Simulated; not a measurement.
# Simulated STM of Ni(100)-(3x1)-Br, hollow site, part 3 of 3

Wanted: filled- and empty-state images of Ni(100)-(3x1)-Br, hollow site.

Plane-wave DFT, PBEsol, built-in PAW (the session's first sound run).

So far, work function, upper face (eV): step 2 (relaxation) 4.16.

## 3. Band densities for the images (continued)

Level of this step: plane-wave DFT, PBEsol, built-in PAW; Tersoff-Hamann images.

Band density in the ca plane at fractional y = 0.500, with atoms of Ni and Br within 0.2 Å of it.

Ten steps, logarithmic in the rise over the least value, from '0' (0.0 Å⁻³) to '9' (7.6 Å⁻³), each cell a mean:
```
00011110000000110000000000000000000000000000
00123542000001442000000000000000000000000000
00137984100014785200000000000000000000000000
00137984100014786200000000000000000000000000
00124542000002453100000000000000000000000000
00011210000000110000000000000000000000000000
00001100000000000000000000000000000000000000
00012211000000121000000000000000000000000000
00124653000002563100000000000000000000000000
00147985100014896200000000000000000000000000
00136874100013685200000000000000000000000000
00113431000001342000000000000000000000000000
00011110000000010000000000000000000000000000
00001100000000000000000000000000000000000000
00012331000001231000000011100000000000000000
00136873100013674100000110100000000000000000
00147985100014896200000100000000000000000000
00135763100003564100000111100000000000000000
00012221000001221000000011100000000000000000
00001100000000000000000000000000000000000000
```
Columns run along c (16.0 Å, from fractional 0.27 to 0.94 of the cell), rows up along a (7.5 Å). Atoms in or near the plane, at fractional coordinates: Ni at (0.35, 0.17), Ni at (0.35, 0.50), Ni at (0.35, 0.83), Ni at (0.50, 0.17), Ni at (0.50, 0.50), Ni at (0.50, 0.84), Br at (0.65, 0.17).

By hand: a state at energy E under a flat barrier decays with κ = 0.512 √(barrier in eV) Å⁻¹. For the window at +0.3 V the mean barrier is 4.15 − (+0.15) = 4.00 eV, so κ = 1.02 Å⁻¹ for states at the zone centre; the fit gives 1.14 Å⁻¹. It is larger, as for states with momentum along the surface, which decay faster.

Over the biases and setpoints the corrugation runs from 1.1 to 1.4 Å.

## 4. Varying the input

A run with a changed input: it repeats the earlier run that gave the images with kpoints.mp_grid.grid from [8, 24, 1] to [2, 6, 1]; its output block differs too.

Contents of input.yaml:

```yaml
crystal:
  lattice:
    - [7.4670476093, 0.0, 0.0]
    - [0.0, 2.4890158698, 0.0]
    - [0.0, 0.0, 24.0390179078]
  atoms:
    - { symbol: Ni, position: [0.1666666667, 0.5, 0.3535918161], spin: 0.7 }
    - { symbol: Ni, position: [0.5000000017, 0.5, 0.3535918161], spin: 0.7 }
    - { symbol: Ni, position: [0.8333333317, 0.5, 0.3535918161], spin: 0.7 }
    - { symbol: Ni, position: [1.7e-09, 0.0, 0.4268061216], spin: 0.7 }
    - { symbol: Ni, position: [0.3333333317, 0.0, 0.4268061216], spin: 0.7 }
    - { symbol: Ni, position: [0.6666666667, 0.0, 0.4268061216], spin: 0.7 }
    - { symbol: Ni, position: [0.1666666667, 0.5, 0.4975651109], spin: 0.7 }
    - { symbol: Ni, position: [0.498329895, 0.5, 0.4979534614], spin: 0.7 }
    - { symbol: Ni, position: [0.8350034383, 0.5, 0.4979534614], spin: 0.7 }
    - { symbol: Ni, position: [-0.0056377323, 0.0, 0.5679366558], spin: 0.7 }
    - { symbol: Ni, position: [0.3389710656, 0.0, 0.5679366558], spin: 0.7 }
    - { symbol: Ni, position: [0.6666666667, 0.0, 0.5652963865], spin: 0.7 }
    - { symbol: Br, position: [0.1666666667, 0.5, 0.6465994411] }
magnetization:
  spin_polarized: true
kpoints:
  mp_grid: { grid: [2, 6, 1] }
hamiltonian:
  xc: pbesol
scf:
  occupations: { method: fermi_dirac, width: 0.05 }
  convergence: { dr2_threshold: 1.0e-09 }
  n_extra_bands: 26
efield:
  axis: 3
  dipole_correction: true
  ramp_position: 0.97
  ramp_width: 0.06
output:
  band_densities: [{ e_range: [-1.0, 0] }, { e_range: [0, 1.0] }]
  write_potential: true
  write_density: true
  volumetric_format: npy
```

Command:

```sh
> dft run input.yaml --threads 4 --pin off --max-ram 12288MiB --backend cpu --events-out ev --progress --plain --runs-dir out
```

Numbers of over 12 decimals in the logs are rounded to 6 here.

Output:

```text
[...]
Crystal: 13 atoms, lattice volume = 446.780 Å³
Basis set: ecut = 420 eV, 8717 PW (Γ)
Bands: 138, of which v1, the nominal top of the filled ones, is band 112 counted from 1 (111 counted from 0)
Symmetry: 4 space group operations
k-points: 8 of 12
[...]
Starting moments: Σ|m| = 8.4 μB on 12 of 13 sites
[...]
SCF iter   1: F=—  HF=-72379.464781 eV  |F-HF|=—  |Δ(HF+E_count)|=         —  Δρ=2.73e-2 (↑1.74e-2 ↓2.73e-2)  dr2=3.64e1  dr2_m=7.69e-1  M=8.809 μB ∫|m|=9.281 μB  β_m=1.00  ethr=3.10e-3  p=0.000 e·Å  D=3.67e-7 V/Å  ΔV_dip=-0.00 eV  dr2_dipole=4.99e0  V_vac-E_F(+/−)=6.91/6.91 eV  ⟨swp⟩=10.2  Hψ=11738  notcnv=0  defer=103
[...]
SCF iter  19: F=-72390.520320 eV  HF=-72390.520320 eV  |F-HF|=3.93e-10  |Δ(HF+E_count)|=  1.89e-10  Δρ=3.10e-7 (↑8.98e-8 ↓3.10e-7)  dr2=6.71e-10  dr2_m=6.65e-11  M=8.370 μB ∫|m|=9.408 μB  ethr=1.00e-12  p=0.069 e·Å  D=2.78e-2 V/Å  ΔV_dip=-0.67 eV  dr2_dipole=8.82e-12  V_vac-E_F(+/−)=4.36/5.02 eV  ⟨swp⟩=14.5  Hψ=10364  notcnv=0
SCF 1 converged in 19 iterations: F = -72390.520320 eV  dr2 = 6.71e-10
[...]
SCF converged after 19 iterations
Magnetization: 8.3703 μB (115.6851 up, 107.3149 down)
Absolute magnetization: 9.4156 μB (∫|ρ↑−ρ↓|, with the PAW one-centre terms)
[...]
Per-site moments (μB) at R_I (Å): [(0.796778, 1.026719), (0.792138, 1.026719), (0.792138, 1.026719), (0.713312, 1.009650), (0.713312, 1.009650), (0.677002, 1.014948), (0.758253, 1.009650), (0.699098, 0.989097), (0.699098, 0.989097), (0.642946, 0.993002), (0.642946, 0.993002), (0.766820, 0.989097), (0.098776, 1.026719)]
Free energy (F): -72390.520320 eV
[...]
Internal energy: -72390.349755 eV  (E = F + TS)
E sigma→0 (E₀):  -72390.435037 eV
Entropy (-TS):   -0.170565 eV (-13.120 meV/atom)
Fermi energy:    2.604817 eV
Dipole field:    D = 0.027783 V/Å  (p = 0.068597 e·Å, saw-weighted, corrected)
Work function:   Φ+ = 4.3568 eV   Φ− = 5.0247 eV
[...]
--- Band table (eV; the first three rows and the last of 16) ---
  k-point 0 ↑: bands = [... 108 lower, 1.8520, 1.8567, 1.9211, 1.9407, 1.9498, 1.9942, 2.0259, 2.0511, ... 22 higher]
  k-point 1 ↑: bands = [... 108 lower, 1.7816, 1.8044, 1.8097, 1.9639, 1.9908, 1.9915, 2.0871, 2.1766, ... 22 higher]
  k-point 2 ↑: bands = [... 108 lower, 1.8475, 1.8652, 1.9446, 2.0181, 2.0540, 2.0677, 2.4039, 2.4776, ... 22 higher]
  k-point 7 ↓: bands = [... 108 lower, 2.9118, 2.9780, 3.1731, 3.3078, 4.4450, 4.4716, 4.4718, 4.5778, ... 22 higher]
--- Band densities, each state counted as filled ---
  window                                       electrons  max residual (eV)  cut levels
  e_range: [-1, 0]                 13.416667 + 18.500000             3.2e-6           0
  e_range: [0, 1]                    1.583333 + 9.333333             1.2e-4           0
```

It took 46 s on 4 threads of Intel Xeon Platinum 8375C at 2.90GHz (Ice Lake), shared host; peak memory 2 GiB.

```csv
quantity,this run,earlier run,difference
"work function, upper face (eV)",4.357,4.147,0.21
"work function, lower face (eV)",5.025,5.016,0.0088
dipole along the normal (e·Å),0.06860,0.08922,-0.021
total moment (μB),8.370,7.928,0.44
decay constant at -1 V (Å⁻¹),1.269,1.233,0.036
decay constant at +1 V (Å⁻¹),1.122,1.075,0.047
```

What moves beyond 0.01 in its unit (for the dipole 0.5 % and 5e-5 e·Å): dipole along the normal (-0.0206 e·Å), total moment (+0.442 μB), work function, upper face (+0.21 eV), decay constant at +1 V (+0.047 Å⁻¹) and decay constant at -1 V (+0.036 Å⁻¹).

The change shows in the results, which are not taken further.

## 5. What came out

| Item | Value |
| --- | --- |
| work function | 4.15 eV |
| filled states, sample bias -0.3 V, setpoint the mean density at 4 Å | corrugation 1.1 Å, highest over Br |
| filled states, sample bias -1 V, setpoint the mean density at 4 Å | corrugation 1.2 Å, highest over Br |
| filled states, sample bias -2 V, setpoint the mean density at 2.5 Å | corrugation 1.4 Å, highest over Br |
| filled states, sample bias -2 V, setpoint the mean density at 4 Å | corrugation 1.1 Å, highest over Br |
| empty states, sample bias +0.3 V, setpoint the mean density at 4 Å | corrugation 1.3 Å, highest over Br |
| empty states, sample bias +1 V, setpoint the mean density at 2.5 Å | corrugation 1.4 Å, highest over Br |
| empty states, sample bias +1 V, setpoint the mean density at 4 Å | corrugation 1.1 Å, highest over Br |
| empty states, sample bias +2 V, setpoint the mean density at 2.5 Å | corrugation 1.4 Å, highest over Br |
| empty states, sample bias +2 V, setpoint the mean density at 4 Å | corrugation 1.1 Å, highest over Br |

What this shows: The bright spots lie over Br in the filled states and over Br in the empty states, with corrugations from 1.1 to 1.4 Å. Between 3 and 5 Å the density falls as exp(−2κz) with κ from 0.95 to 1.26 Å⁻¹, so the current drops by a factor of 6.6 to 12 per ångström. A spin-polarised tip changes the corrugation; over all biases run the largest change is from 1.1 to 1.3 Å. The Tersoff-Hamann model takes an s-wave tip and leaves out forces between tip and sample. Images nearer than 3 Å are at the edge of what it can describe. The in-plane cell was held at the value typed in, not relaxed. The magnetic order is the one reached from the typed start; other orders were not compared. Spin-orbit coupling is left out.

[Logs are printed without paths, hosts, clocks, repeated set-up lines and the standing remarks that a program may print on its own settings, such as how far it seeks lower states.]

[Hosts, paths, dates, database ids (printed as entryN), source tags and the programs' standing remarks are cut or masked in the printed files.]
